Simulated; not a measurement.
# Fe(100) / 3 layers LiF / Fe(100): current against voltage

How much leaks through the barrier in Fe(100) / 3 layers LiF / Fe(100)?

Calculated with an electronic-structure code; plane-wave DFT, PBE+D3(BJ), PAW files, collinear spin; relaxation of a short slab with its lowest layers held; PAW set soft_1, in the first sound run; inputs show where later runs differ.

### 1. The starting structure

The cell holds 14 atoms: 8 Fe, 3 F and 3 Li. Its edges and angles: a = 2.866 Å, b = 2.866 Å, c = 33.398 Å, α = 90.0°, β = 90.0°, γ = 90.0°. It derives from LiF and Fe. Vacuum lies along c.

### 2. Relaxation of a short slab

The distances at the junction aren't known in advance. A short slab of four layers a side finds them cheaply; its lowest layers are held. D3(BJ) dispersion is added in case the barrier binds weakly; it also acts between the metal's atoms, where it tends to overbind.

Input file input.yaml:

```yaml
crystal:
  lattice:
    - [2.8665, 0.0, 0.0]
    - [0.0, 2.8665, 0.0]
    - [0.0, 0.0, 33.3978480599]
  atoms:
    - { symbol: Fe, position: [0.5, 0.5, 0.1796522934], spin: 3.0 }
    - { symbol: Fe, position: [0.0, 0.0, 0.222566735], spin: 3.0 }
    - { symbol: Fe, position: [0.5, 0.5, 0.2654811766], spin: 3.0 }
    - { symbol: Fe, position: [0.0, 0.0, 0.3083956182], spin: 3.0 }
    - { symbol: F, position: [0.0, 0.0, 0.3952275601] }
    - { symbol: Li, position: [0.5, 0.5, 0.3952275601] }
    - { symbol: F, position: [0.5, 0.5, 0.4550869266] }
    - { symbol: Li, position: [0.0, 0.0, 0.4550869266] }
    - { symbol: F, position: [0.0, 0.0, 0.5149462932] }
    - { symbol: Li, position: [0.5, 0.5, 0.5149462932] }
    - { symbol: Fe, position: [0.0, 0.0, 0.601778235], spin: 3.0 }
    - { symbol: Fe, position: [0.5, 0.5, 0.6446926766], spin: 3.0 }
    - { symbol: Fe, position: [0.0, 0.0, 0.6876071182], spin: 3.0 }
    - { symbol: Fe, position: [0.5, 0.5, 0.7305215598], spin: 3.0 }
magnetization:
  spin_polarized: true
kpoints:
  mp_grid: { grid: [9, 9, 1] }
hamiltonian:
  xc: pbe
  dispersion: d3bj
  pseudopotentials: { kind: paw, paw: { folder: soft_1 } }
scf:
  occupations: { method: fermi_dirac, width: 0.1 }
relax:
  f_tol: 0.03
  max_steps: 80
  constraints: [{ sites: [0, 1] }]
output:
  write_potential: true
  write_density: true
  volumetric_format: npy
```

The run is started by

```sh
dft run input.yaml --threads 4 --pin off --max-ram 15360MiB --backend cpu --events-out ev --progress --plain --runs-dir out
```

Numbers of over 12 decimals in the logs are rounded to 6 here.

Output:

```text
Warning: crystal.symmetry: narrowed to the stabiliser of the relax constraints — unitary ops 16 → 8; lowered at sites 0, 1, 12, 13 (the operations that carried what is held of a site onto what its image site leaves free; the constrained walk keeps no symmetry that its constraints do not admit)
Engine: dft, aarch64-unknown-linux-gnu
Pseudopotentials: kind: paw
Pseudopotential: Fe, paw, valence charge 16, recommended cutoff 420 eV (normal), soft_1/Fe.paw
Pseudopotential: F, paw, valence charge 7, recommended cutoff 420 eV (normal), soft_1/F.paw
Pseudopotential: Li, paw, valence charge 3, recommended cutoff 420 eV (normal), soft_1/Li.paw
Functional definition: PBE
  parameter kappa = 0.804
  parameter beta = 0.066725
  exchange = pbe_x(kappa = kappa, mu = beta*pi^2/3)
  correlation = pbe_c(beta = beta)
Crystal: 14 atoms, lattice volume = 274.424 Å³
Basis set: ecut = 420 eV, 5347 PW (Γ), exchange–correlation on 40×40×450 points (8 copies of the dense FFT grid, shifted against one another)
Bands: 110, of which v1, the nominal top of the filled ones, is band 79 counted from 1 (78 counted from 0)
Symmetry: 8 space group operations
k-points: 15 of 81
Non-local potential: Fe, projectors of the file, l = 0: 3, l = 1: 2, l = 2: 3, l = 3: 1
Non-local potential: F, projectors of the file, l = 0: 2, l = 1: 2, l = 2: 1
Non-local potential: Li, projectors of the file, l = 0: 3, l = 1: 2, l = 2: 1
PAW form: soft (Blöchl's): semilocal exchange-correlation on the pseudo side does not see the compensation charge
PAW one-centre angular grid: Fe, 590 points (default); XC on 64 Gauss nodes
PAW one-centre angular grid: F, 110 points (default); XC on 64 Gauss nodes
PAW one-centre angular grid: Li, 110 points (default); XC on 96 Gauss nodes
Initial density: superposition of atomic densities (neutral atoms: chi_scale 0, normalization atom)
Starting moments: Σ|m| = 24 μB on 8 of 14 sites
Initial wavefunctions: pseudopotential atomic-orbital guess
Functional: x = pbe(κ = 0.804, μ = 0.219515), c = pbe(β = 0.066725)
SCF iter   1: F=—  HF=-38890.230941 eV  |F-HF|=—  |Δ(HF+E_count)|=         —  Δρ=4.41e-2 (↑2.95e-2 ↓4.41e-2)  dr2=2.32e1  dr2_m=9.94e-1  M=22.983 μB ∫|m|=23.270 μB  β_m=0.30  ethr=3.10e-3  ⟨swp⟩=7.8  Hψ=14394  notcnv=0  defer=148
Mixer restart at iter 1: flushing history
preconditioner: auto → LDOS  [metal: Δε(μ)=0.015 eV  Ē_g=8.335 eV  σ=0.100 eV  W_gap=0.04  n_scr=78 (ndim 8)  ℏωp=20.3 eV  f_vac=0.354  D(μ)=10.06/eV (n_scr^D=86)]
spin=Collinear: LDOS preconditioning applied to the charge; magnetization (m = ρ↑ − ρ↓) channel mixes plain (no charge-response kernel on spin).
SCF iter   2: F=—  HF=-38886.779336 eV  |F-HF|=—  |Δ(HF+E_count)|=    3.45e0  Δρ=2.25e-2 (↑1.51e-2 ↓2.25e-2)  dr2=5.08e0  dr2_m=5.74e-1  M=22.984 μB ∫|m|=23.429 μB  β_m=0.39  ethr=3.10e-3  ⟨swp⟩=2.4  Hψ=5771  notcnv=0  defer=331
SCF iter   3: F=—  HF=-38888.755213 eV  |F-HF|=—  |Δ(HF+E_count)|=    1.98e0  Δρ=1.07e-2 (↑6.37e-3 ↓1.07e-2)  dr2=3.81e-1  dr2_m=1.29e-1  M=22.714 μB ∫|m|=23.356 μB  β_m=0.45  ethr=3.10e-3  ⟨swp⟩=2.4  Hψ=5354  notcnv=0  defer=337
SCF iter   4: F=—  HF=-38889.692345 eV  |F-HF|=—  |Δ(HF+E_count)|=   9.37e-1  Δρ=4.49e-3 (↑3.99e-3 ↓4.49e-3)  dr2=5.30e-2  dr2_m=3.02e-2  M=22.456 μB ∫|m|=23.257 μB  β_m=0.69  ethr=2.41e-4  ⟨swp⟩=2.3  Hψ=5493  notcnv=0  defer=336
SCF iter   5: F=—  HF=-38890.049300 eV  |F-HF|=—  |Δ(HF+E_count)|=         —  Δρ=3.80e-3 (↑3.51e-3 ↓3.80e-3)  dr2=1.99e-2  dr2_m=2.94e-2  M=22.108 μB ∫|m|=23.029 μB  β_m=0.69  ethr=3.35e-5  ⟨swp⟩=2.2  Hψ=5856  notcnv=0  defer=336
SCF iter   6: F=—  HF=-38890.058322 eV  |F-HF|=—  |Δ(HF+E_count)|=   9.02e-3  Δρ=1.41e-3 (↑1.19e-3 ↓1.41e-3)  dr2=3.13e-3  dr2_m=3.06e-3  M=22.058 μB ∫|m|=23.008 μB  β_m=0.81  ethr=1.26e-5  ⟨swp⟩=2.0  Hψ=4862  notcnv=0  defer=336
SCF iter   7: F=—  HF=-38890.059514 eV  |F-HF|=—  |Δ(HF+E_count)|=   1.19e-3  Δρ=1.27e-3 (↑1.27e-3 ↓8.79e-4)  dr2=6.15e-3  dr2_m=9.89e-4  M=22.054 μB ∫|m|=22.994 μB  β_m=0.65  ethr=1.98e-6  ⟨swp⟩=2.8  Hψ=5927  notcnv=0  defer=338
SCF iter   8: F=—  HF=-38890.057547 eV  |F-HF|=—  |Δ(HF+E_count)|=   1.97e-3  Δρ=2.29e-4 (↑2.29e-4 ↓2.23e-4)  dr2=2.07e-4  dr2_m=5.64e-5  M=22.057 μB ∫|m|=22.997 μB  β_m=0.60  ethr=1.98e-6  ⟨swp⟩=2.2  Hψ=5003  notcnv=0  defer=338
SCF iter   9: F=—  HF=-38890.057508 eV  |F-HF|=—  |Δ(HF+E_count)|=   3.90e-5  Δρ=7.41e-5 (↑7.41e-5 ↓7.01e-5)  dr2=2.00e-5  dr2_m=6.17e-6  M=22.055 μB ∫|m|=22.995 μB  β_m=0.69  ethr=1.31e-7  ⟨swp⟩=2.8  Hψ=4770  notcnv=0  defer=336
SCF iter  10: F=—  HF=-38890.057524 eV  |F-HF|=—  |Δ(HF+E_count)|=   1.67e-5  Δρ=3.26e-5 (↑2.12e-5 ↓3.26e-5)  dr2=5.05e-6  dr2_m=7.19e-7  M=22.056 μB ∫|m|=22.995 μB  β_m=0.65  ethr=1.27e-8  ⟨swp⟩=2.4  Hψ=5810  notcnv=0  defer=336
SCF iter  11: F=-38890.057522 eV  HF=-38890.057526 eV  |F-HF|=3.68e-6  |Δ(HF+E_count)|=   1.06e-6  Δρ=2.19e-5 (↑1.71e-5 ↓2.19e-5)  dr2=4.17e-6  dr2_m=3.17e-7  M=22.057 μB ∫|m|=22.995 μB  ethr=3.20e-9  ⟨swp⟩=8.7  Hψ=23897  notcnv=0
WARN: dispersion: an atom stands within reach of a switch of its C6 between two reference coordination numbers of its element: through that C6 alone, e_disp changes by 0.025 eV or more while the distances to its neighbours run over a stretch of 0.05 Å that contains this geometry (sites counted from 0 in the run's list of atoms or, in a supercell that it derives, in that cell's: here a list of 14) — site 0 (Fe): coordination number 5.412 (about 4.92 to 5.90 with every neighbour 0.05 Å farther or nearer), switch near 5.393 between the references 9.138 (weight 0.76) and 1.648 (weight 0.24), e_disp changing by some 0.15 eV; [rest of the remark cut]
SCF 1 converged in 11 iterations: F = -38890.057522 eV  dr2 = 4.17e-6
  greatest PAW one-centre occupation: 1.001 electrons in one spin orbital (limit 2), on the Fe atom at site 10 (counted from 0), in its partial waves of l = 1
relax step   1: F+E_penalty+E_count = -38890.05752187 eV  Δ(F+E_penalty+E_count) = +0.000e0 eV  max|allowed force component| = 4.685e0 eV/Å  Δτ_max = 0.0000 Å  (11 SCF iters, dr2 threshold 2.25e-5 eV, accepted)
Initial density: handed on by an earlier stage of this run
Starting moments: Σ|m| = 24 μB on 8 of 14 sites; this step starts from the density that it was given
Initial wavefunctions: those handed on with the density
iter 1 solved again at ethr=5.89e-4 eV; its pass at ethr=3.10e-3 eV (dr2=9.30e-1 eV) is discarded
SCF iter   1: F=—  HF=-38890.085828 eV  |F-HF|=—  |Δ(HF+E_count)|=         —  Δρ=1.06e-2 (↑7.93e-3 ↓1.06e-2)  dr2=9.21e-1  dr2_m=1.66e-1  M=22.189 μB ∫|m|=23.153 μB  β_m=0.30  ethr=5.89e-4  ⟨swp⟩=1.2  Hψ=13316  notcnv=0  defer=311
[...]
relax step  22: F+E_penalty+E_count = -38890.55987959 eV  Δ(F+E_penalty+E_count) = -1.818e-4 eV  max|allowed force component| = 2.957e-2 eV/Å  Δτ_max = 0.0037 Å  (5 SCF iters, dr2 threshold 8.04e-6 eV, accepted)
iter 1 solved again at ethr=2.85e-10 eV; its pass at ethr=3.10e-3 eV (dr2=4.50e-7 eV) is discarded
SCF iter   1: F=—  HF=-38890.559881 eV  |F-HF|=—  |Δ(HF+E_count)|=         —  Δρ=1.38e-5 (↑1.38e-5 ↓8.31e-6)  dr2=4.50e-7  dr2_m=2.05e-7  M=21.738 μB ∫|m|=22.700 μB  β_m=0.65  ethr=2.85e-10  ⟨swp⟩=1.0  Hψ=7861  notcnv=0  defer=343
preconditioner: auto → LDOS  [metal: Δε(μ)=0.011 eV  Ē_g=9.227 eV  σ=0.100 eV  W_gap=0.03  n_scr=20 (ndim 8)  ℏωp=21.0 eV  f_vac=0.402  D(μ)=10.70/eV (n_scr^D=88)]
spin=Collinear: LDOS preconditioning applied to the charge; magnetization (m = ρ↑ − ρ↓) channel mixes plain (no charge-response kernel on spin).
SCF iter   2: F=—  HF=-38890.559881 eV  |F-HF|=—  |Δ(HF+E_count)|=   1.52e-8  Δρ=8.72e-6 (↑8.72e-6 ↓6.46e-6)  dr2=3.47e-7  dr2_m=5.16e-8  M=21.738 μB ∫|m|=22.700 μB  β_m=0.39  ethr=2.85e-10  ⟨swp⟩=2.0  Hψ=5609  notcnv=0  defer=343
SCF iter   3: F=—  HF=-38890.559881 eV  |F-HF|=—  |Δ(HF+E_count)|=   8.03e-8  Δρ=4.52e-6 (↑4.52e-6 ↓4.31e-6)  dr2=1.65e-8  dr2_m=4.49e-8  M=21.738 μB ∫|m|=22.700 μB  β_m=0.62  ethr=2.20e-10  ⟨swp⟩=2.0  Hψ=5140  notcnv=0  defer=343
SCF iter   4: F=-38890.559881 eV  HF=-38890.559881 eV  |F-HF|=3.31e-8  |Δ(HF+E_count)|=   5.46e-8  Δρ=2.86e-6 (↑1.09e-6 ↓2.86e-6)  dr2=3.59e-8  dr2_m=3.32e-9  M=21.738 μB ∫|m|=22.700 μB  ethr=1.04e-11  ⟨swp⟩=6.9  Hψ=19526  notcnv=0
WARN: dispersion: an atom stands within reach of a switch of its C6 between two reference coordination numbers of its element: through that C6 alone, e_disp changes by 0.025 eV or more while the distances to its neighbours run over a stretch of 0.05 Å that contains this geometry (sites counted from 0 in the run's list of atoms or, in a supercell that it derives, in that cell's: here a list of 14) — site 0 (Fe): coordination number 5.334 (about 4.85 to 5.81 with every neighbour 0.05 Å farther or nearer), switch near 5.393 between the references 1.648 (weight 0.97) and 9.138 (weight 0.03), e_disp changing by some 0.15 eV; [rest of the remark cut]
SCF 23 converged in 4 iterations: F = -38890.559881 eV  dr2 = 3.59e-8
relax step  23: F+E_penalty+E_count = -38890.55988054 eV  Δ(F+E_penalty+E_count) = -9.502e-7 eV  max|allowed force component| = 2.970e-2 eV/Å  Δτ_max = 0.0000 Å  (4 SCF iters, accepted)
NSCF: frozen V_eff on 15 k-points
the band table was solved once a step of the walk had ended and its energy, with any forces and stress, was formed, with the checks that follow a solve (17185 applications of the Hamiltonian). They found nothing against the state; the energy, forces and stress were not computed again (output.eigenvalues in the input reference)
WARN: The output density's exchange-correlation potential varies sharply where the density is thin. Do not read a vacuum level from v_tot or v_xc, or from such a field of the output density. On a cell that repeats whose density bears no net charge and no dipole along the vacuum's axis use v_es (v_loc + v_h of the components); under efield.dipole_correction with no amplitude use v_es + v_field, which holds any externa [...]
an SCF from antiferromagnetic starting moments (-3.03, -3.00, -3.00, -3.00, 0.00, 0.00, 0.00, 0.00, 0.00, 0.00, 3.00, 3.00, 3.00, 3.03 Bohr magnetons, atom by atom) was not made, so that it is not known whether that order lies lower: the deck asks for what bars it, or types moments that do (magnetization.spin_polarized, in the input reference, names some of the keys), or the run goes by scf.lower_state_search: light, the default, which as a rule tries one only behind a close that has lost an order of both signs, or on which an open d or half-filled 4f shell of a PAW file has lost a moment that was set nearer to Hund's than to what is left; [rest of the remark cut]
SCF converged after 4 iterations
Magnetization: 21.7375 μB (89.8688 up, 68.1312 down)
Absolute magnetization: 22.7008 μB (∫|ρ↑−ρ↓|, with the PAW one-centre terms)
Spin contamination: 0.4174 ħ² per cell (⟨S²⟩ above its minimum at these occupations)
Per-site moments (μB) at R_I (Å): [(2.961592, 1.024016), (2.524915, 1.024016), (2.419290, 0.996819), (2.820406, 0.951650), (0.023513, 0.815679), (-0.00199446, 0.832474), (0.000875652, 0.832474), (0.00109334, 0.814968), (0.023530, 0.814968), (-0.00209028, 0.835389), (2.819894, 0.950577), (2.415369, 0.997975), (2.522887, 1.026230), (2.967354, 1.026230)]
Free energy (F): -38890.559881 eV
Harris-Foulkes:  -38890.559881 eV  (|F-HF|=3.31e-8)
Internal energy: -38890.213596 eV  (E = F + TS)
E sigma→0 (E₀):  -38890.386738 eV
Entropy (-TS):   -0.346284 eV (-24.735 meV/atom)
Fermi energy:    5.571341 eV
--- Per-component energies (eV) ---
  E_band       = -3741.272814
  E_kinetic    = 3272.820595
  E_local      = -258676.640236  (includes V_loc(G=0)·N_el)
  E_nonlocal   = 2541.302160
  E_hartree    = 126736.281338
  E_xc         = -1134.782263
  E_vxc        = -1456.497653  (∫ρ·V_xc dr)
  E_paw        = -11756.629405  (= ΣΔE_a)
  E_vpaw       = -2894.792846  (= ΣTr[D̂ρ^β])
  E_aug_tail   = -0.005325  (compensation charges beyond the density's cutoff)
  E_ewald      = 100130.771007
  E_disp       = -3.331466  (pairwise vdW)
  E_smearing   = -0.346284  (= −TS)
  E_closure    = -0.000000  (closes the sum)
  Σ components = -38890.559881   (vs F -38890.559881, Δ=0.00e0)
--- Forces (eV/Å), atoms counted from 1 ---
  atom   1  Fe     0.00000000     0.00000000    -0.25962605
  atom   2  Fe    -0.00000000     0.00000000     0.26654809
  atom   3  Fe    -0.00000000     0.00000000    -0.00077623
  atom   4  Fe    -0.00000000     0.00000000    -0.00475825
  atom   5  F      0.00000000     0.00000000     0.00992743
  atom   6  Li     0.00000000     0.00000000    -0.01537729
  atom   7  F      0.00000000     0.00000000     0.00094158
  atom   8  Li    -0.00000000     0.00000000     0.00168836
  atom   9  F      0.00000000     0.00000000     0.00150953
  atom  10  Li     0.00000000     0.00000000    -0.00434955
  atom  11  Fe    -0.00000000     0.00000000     0.01388246
  atom  12  Fe    -0.00000000     0.00000000    -0.02969980
  atom  13  Fe     0.00000000     0.00000000    -0.00836436
  atom  14  Fe     0.00000000     0.00000000     0.02826329
  max |Σ_I F_I| component: 1.91e-4 eV/Å
--- Band table (eV; the first three rows and the last of 30) ---
  k-point 0 ↑: bands = [... 75 lower, 3.7905, 3.7905, 3.8049, 3.8049, 3.9829, 3.9878, 4.3339, 4.3502, ... 27 higher]
  k-point 1 ↑: bands = [... 75 lower, 3.8761, 3.8906, 4.0501, 4.0547, 4.0678, 4.0832, 4.3286, 4.3352, ... 27 higher]
  k-point 2 ↑: bands = [... 75 lower, 3.9644, 3.9790, 4.1148, 4.1259, 4.2098, 4.2378, 4.2918, 4.3049, ... 27 higher]
  k-point 14 ↓: bands = [... 75 lower, 7.0471, 7.0608, 7.4112, 7.4148, 7.4332, 7.4353, 7.5009, 7.5138, ... 27 higher]
--- Relaxed structure (23 steps of the walk, 19 accepted, 0 SCFs on fresh bases) ---
  F+E_penalty+E_count = -38890.55988054 eV   max|allowed force component| = 2.970e-2 eV/Å
  atoms:
    - { symbol: Fe, position: [0.500000, 0.500000, 0.179652] }
    - { symbol: Fe, position: [0.0, 0.0, 0.222567] }
    - { symbol: Fe, position: [0.500000, 0.500000, 0.267438] }
    - { symbol: Fe, position: [0, 0.0, 0.306835] }
    - { symbol: F, position: [0, 0.0, 0.375912] }
    - { symbol: Li, position: [0.500000, 0.500000, 0.374685] }
    - { symbol: F, position: [0.500000, 0.500000, 0.435111] }
    - { symbol: Li, position: [0, 0.0, 0.435119] }
    - { symbol: F, position: [0, 0.0, 0.494275] }
    - { symbol: Li, position: [0.500000, 0.500000, 0.495749] }
    - { symbol: Fe, position: [0, 0.0, 0.563275] }
    - { symbol: Fe, position: [0.500000, 0.500000, 0.602825] }
    - { symbol: Fe, position: [0, 0.0, 0.647102] }
    - { symbol: Fe, position: [0.500000, 0.500000, 0.690294] }
```

Run time: 13 min. Hardware: 4 threads of Arm Neoverse V1, shared host; peak memory 1.3 GiB.

Step by step (22 of 23):

| step | energy less that of the first step (eV) | largest force component (eV/Å) |
| --- | --- | --- |
| 1 | 0.0000 | 4.6845 |
| 2 | -0.0329 | 1.2668 |
| 3 | -0.0632 | 1.2258 |
| 4 | -0.2191 | 0.9114 |
| 5 | -0.1880 | 0.2793 |
| 6 | -0.2962 | 0.5616 |
| 7 | -0.1866 | 0.1620 |
| 8 | -0.1812 | 1.1000 |
| 9 | -0.3063 | 0.1225 |
| 10 | -0.3198 | 0.2514 |
| 11 | -0.3351 | 0.4967 |
| 13 | -0.3911 | 0.5653 |
| 14 | -0.4180 | 0.4367 |
| 15 | -0.4519 | 0.2981 |
| 16 | -0.4802 | 0.1545 |
| 17 | -0.4955 | 0.1904 |
| 18 | -0.4990 | 0.1779 |
| 19 | -0.5010 | 0.1198 |
| 20 | -0.4988 | 0.5009 |
| 21 | -0.5022 | 0.1331 |
| 22 | -0.5024 | 0.0296 |
| 23 | -0.5024 | 0.0297 |

Relaxation steps 5, 7, 8, 20 were tried and not accepted.

The atoms that moved most (Å):

| atom | dx | dy | dz | length |
| --- | --- | --- | --- | --- |
| Fe12 | 0.000 | 0.000 | -1.398 | 1.398 |
| Fe13 | 0.000 | 0.000 | -1.353 | 1.353 |
| Fe14 | 0.000 | 0.000 | -1.344 | 1.344 |
| Fe11 | 0.000 | 0.000 | -1.286 | 1.286 |
| F9 | 0.000 | 0.000 | -0.690 | 0.690 |
| Li6 | 0.000 | 0.000 | -0.686 | 0.686 |
| F7 | 0.000 | 0.000 | -0.667 | 0.667 |
| Li8 | 0.000 | 0.000 | -0.667 | 0.667 |

This step gave:

```
free energy             : -38890.5599 eV
energy at zero smearing : -38890.3867 eV
Fermi energy            : 5.571 eV
magnetization           : 21.74 μB
absolute magnetization  : 22.70 μB
```

One spacing between layers goes from 2.90 Å at the start to 2.26 Å. The largest force component on a free atom ends at 0.030 eV/Å, under the tolerance of 0.03, after 23 steps.

[end of part 1 of 3]

[Logs are printed without paths, hosts, clocks, repeated set-up lines and the standing remarks that a program may print on its own settings, such as how far it seeks lower states.]

[Hosts, paths, dates, database ids (printed as entryN), source tags and the programs' standing remarks are cut or masked in the printed files.]
